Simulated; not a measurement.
Computed results, one entry a study.

I(V) of Ir(111) + 3 layers Zn(0001) / 4.0 Å vacuum / Ir(111). The cell holds 25 atoms: 22 Ir and 3 Zn. Cell: a = 2.715 Å, b = 2.715 Å, c = 69.399 Å, α = 90.0°, β = 90.0°, γ = 120.0°. It derives from Ir and Zn. Regions: left lead, 14 atoms (11 Ir and 3 Zn); right lead, 11 atoms (11 Ir). Vacuum lies along c. The calculation used plane-wave DFT, PBE, PAW files; density and current solved under bias between two reservoirs (Landauer), atoms on ideal sites; PAW set soft_1 (and 1 further level or step), with cutoff 420 eV, 8×8×1 k-mesh, Fermi-Dirac occupations, smearing width 0.1 eV, lead face Ir(111), overlayer Zn(0001), overlayer layers 3, gap 4 A, plane to plane, PAW set soft 1 in one of its runs. The conductance at 0 V is 2.3e14 S/m² and the current density at -1 V is -2.26e14 A/m². The current density at -0.5 V is -1.12e14 A/m², the current density at 0.5 V is 9.90e13 A/m² and the current density at 1 V is 2.02e14 A/m². The voltage drop at 1 V is 0.929 V. It took 2 runs, 15 min in all on 4 threads of Arm Neoverse V1, shared host (the runs of this entry). The junction passes 2.0e14 A/m² at 1 V and has a conductance of 2.3e14 S/m² at 0 V. With 0.19 G0 per surface cell the junction lies between tunnelling and contact. The program's warnings: xc potential rough in thin density. Spin-orbit coupling is left out, which matters for Ir.

[Hosts, paths, dates, database ids (printed as entryN), source tags and the programs' standing remarks are cut or masked in the printed files.]
